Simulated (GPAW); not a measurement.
# 1T-BiSeBr monolayer: work function by functional and basis, part 3 of 3

Aim: the work function of both faces of 1T-BiSeBr monolayer, and its spread over functionals and bases. Where a layer proves gapped, the work function hangs on where the smearing puts the Fermi level, and the band edges take its place.

GPAW 26.7.0; GPAW, PAW setups; layer in a repeated cell with vacuum, relaxation of atoms and in-plane cell (the session's first sound run).

So far, upper work function (eV): step 3 (the slab's potential, PBE, GPAW) 5.37; step 7 (self-consistent run: xc = "RPBE") 5.25; step 8 (self-consistent run: xc = "LDA") 5.66; step 9 (real-space grid: mode = "fd", PBE, GPAW) 5.37; step 10 (atomic orbitals: mode = "lcao", PBE, GPAW) 5.18.

## (11) All levels side by side

Times are for 1 thread of Arm Neoverse V1, shared host. The series side by side:

```
no.         run  upper ionisation energy (eV)  time  memory (GiB)
  1          pw                         6.207  29 s          0.23
  2      revPBE                         6.127  29 s          0.23
  3     vdW DF2                         6.534  44 s          0.43
  4  optPBE vdW                         6.408  44 s          0.43
  5        RPBE                         6.132  28 s          0.23
  6         LDA                         6.429  27 s          0.22
  7          fd                         6.205  99 s          0.55
  8        lcao                         6.038  19 s          0.29
```

## (12) Side by side

Results and costs are gathered.

This step: comparison of work functions, dipole and cost (GPAW 26.7.0).

Ladder, by row:

```
      step  code  work function, upper (eV)  work function, lower (eV)  dipole (e Å)  wall time (s)  peak memory (GiB)  threads
        pw  GPAW                      5.373                      5.744       0.03118          29.43               0.23        1
    revPBE  GPAW                      5.258                      5.627       0.03102          29.42               0.23        1
   vdW-DF2  GPAW                      5.714                      6.091       0.03172          43.64               0.43        1
optPBE-vdW  GPAW                       5.56                      5.931       0.03122          44.08               0.43        1
      RPBE  GPAW                      5.254                      5.624       0.03115          27.91               0.23        1
       LDA  GPAW                      5.665                      6.051       0.03246          26.91               0.22        1
        fd  GPAW                      5.371                      5.744       0.03125          99.42               0.55        1
      lcao  GPAW                      5.179                      5.496       0.02658          19.01               0.29        1
```

## (13) A changed run

One more run, with changed settings.

This step: GPAW, PAW setups; slab in vacuum (GPAW 26.7.0).

run.py reads:

```python
import json
import numpy as np
from ase import Atoms
from gpaw import GPAW

slab = Atoms(
    ['Br', 'Bi', 'Se'],
    positions=[
        [2.09169, 1.20764, 9.00000],
        [0.00000, -0.00000, 10.91660],
        [0.00000, 2.41528, 12.46638]],
    cell=[[4.18339, -0.0, 0.0], [-2.09169, 3.62292, 0.0], [0.0, 0.0, 21.4664]],
    pbc=[True, True, False])

slab.calc = GPAW(mode='fd', h=0.4, xc='PBE', kpts={'size': (9, 9, 1), 'gamma': True},
                 occupations={'name': 'fermi-dirac', 'width': 0.05}, nbands='160%',
                 convergence={'density': 1e-05}, maxiter=100,
                 poissonsolver={'dipolelayer': 'xy'},
                 symmetry={'tolerance': 1e-3}, txt='slab.txt')
result = {}
energy = slab.get_potential_energy()
fermi = slab.calc.get_fermi_level()
v = slab.calc.get_electrostatic_potential().mean((0, 1)) - fermi
n = slab.calc.get_pseudo_density().mean((0, 1))
L = slab.cell[2, 2]
z = np.arange(len(v)) * L / len(v)
low, high = slab.positions[:, 2].min(), slab.positions[:, 2].max()
below, above = np.interp([low - 6.8, high + 6.8], z, v)
slopes = [np.interp(x, z, np.gradient(v, z)) for x in (low - 6.8, high + 6.8)]
eps = np.array([[slab.calc.get_eigenvalues(k, s) for k in range(len(slab.calc.get_ibz_k_points()))]
                for s in range(slab.calc.get_number_of_spins())]) - fermi
top, bottom = eps[eps < 0].max(), eps[eps > 0].min()
dipole = slab.get_dipole_moment()[2]
print(f'energy {energy:.4f} eV, Fermi level {fermi:.4f} eV, dipole {dipole:.5f} e A')
print(f'potential 6.8 A off the faces, from the Fermi level: lower {below:.4f} eV, upper {above:.4f} eV')
print(f'slope of the potential there: lower {slopes[0]:.5f}, upper {slopes[1]:.5f} eV/A')
print(f'nearest levels on the mesh: {top:.4f} and {bottom:.4f} eV')
print('magnetic moment', round(slab.get_magnetic_moment(), 3))
result.update(energy=energy, fermi=fermi, dipole=dipole, below=below, above=above, slopes=slopes, edges=[top, bottom],
              z=z.tolist(), v=v.tolist(), n=n.tolist(), positions=slab.positions.tolist(),
              forces=slab.get_forces(apply_constraint=False).tolist(), moments=slab.get_magnetic_moments().tolist())
json.dump(result, open('result.json', 'w'))
```

The run is started by

```bash
OMP_NUM_THREADS=1 OPENBLAS_NUM_THREADS=1 python run.py
```

What it wrote:

```text
energy -7.8463 eV, Fermi level -5.4859 eV, dipole 0.03925 e A
potential 6.8 A off the faces, from the Fermi level: lower 5.7199 eV, upper 5.2520 eV
slope of the potential there: lower -0.00000, upper -0.00000 eV/A
nearest levels on the mesh: -0.8548 and 0.7377 eV
magnetic moment 0.0
```

Elapsed: 11 s, on 1 thread of Arm Neoverse V1, shared host; peak memory 0.14 GiB.

The run finished. A setting was moved off its sound value on purpose, so it serves as a test and not as the result.

The fault put into the input: a grid far too coarse (mode = "fd" and h = 0.4).

The two runs compared:

```
                     quantity  this run  sound run  difference
dipole along the normal (e·Å)  0.039250   0.031182     0.00807
     upper work function (eV)    5.2520     5.3734      -0.121
     lower work function (eV)    5.7199     5.7440     -0.0242
 upper ionisation energy (eV)    6.1068     6.2074      -0.101
```

One result that differs is the dipole along the normal, 0.0393 e·Å against 0.0312 e·Å.

## (14) Summary of results

| Quantity | Value |
| --- | --- |
| work function, upper and lower face (Fermi level placed in the gap by the smearing) | 5.373 and 5.744 eV |
| ionisation energy from the upper face (highest filled level on the mesh) | 6.21 eV |
| electron affinity from the upper face (lowest empty Kohn-Sham level on the mesh) | 4.65 eV |
| dipole along the normal | 0.0312 e Å |

In words: With plane waves and PBE the ionisation energy from the upper face is 6.21 eV and the Kohn-Sham electron affinity 4.65 eV. The two faces differ by 0.37 eV, the step that the slab's dipole makes (e p/(ε0 A) gives 0.37 eV), so the dipole layer is needed. The levels nearest the Fermi level on the mesh lie 1.56 eV apart, so the slab is gapped there: the smearing puts the Fermi level inside the gap, and from either face the ionisation energy is the work function plus 0.83 eV. Both are Kohn-Sham levels on the mesh, and semilocal gaps are too small, so the affinity tends to come out too large and the ionisation energy too small. Work functions of a gapped slab move with the place of the Fermi level in the gap; over the runs without a planted fault the highest filled level on the mesh lies 6.04 (lcao) to 6.53 eV (vdW-DF2) under the upper vacuum level. With elements this heavy, spin-orbit coupling can move band edges by tenths of an eV. The relaxation of atoms and cell ran in a fully periodic cell without the dipole layer, so the atoms of this polar layer felt a small spurious field. The layer's cell and atoms come from the relaxation; spin-orbit coupling and temperature are left out.

[Logs are printed without paths, hosts, clocks, repeated set-up lines and the standing remarks that a program may print on its own settings, such as how far it seeks lower states.]

[Hosts, paths, dates, database ids (printed as entryN), source tags and the programs' standing remarks are cut or masked in the printed files.]
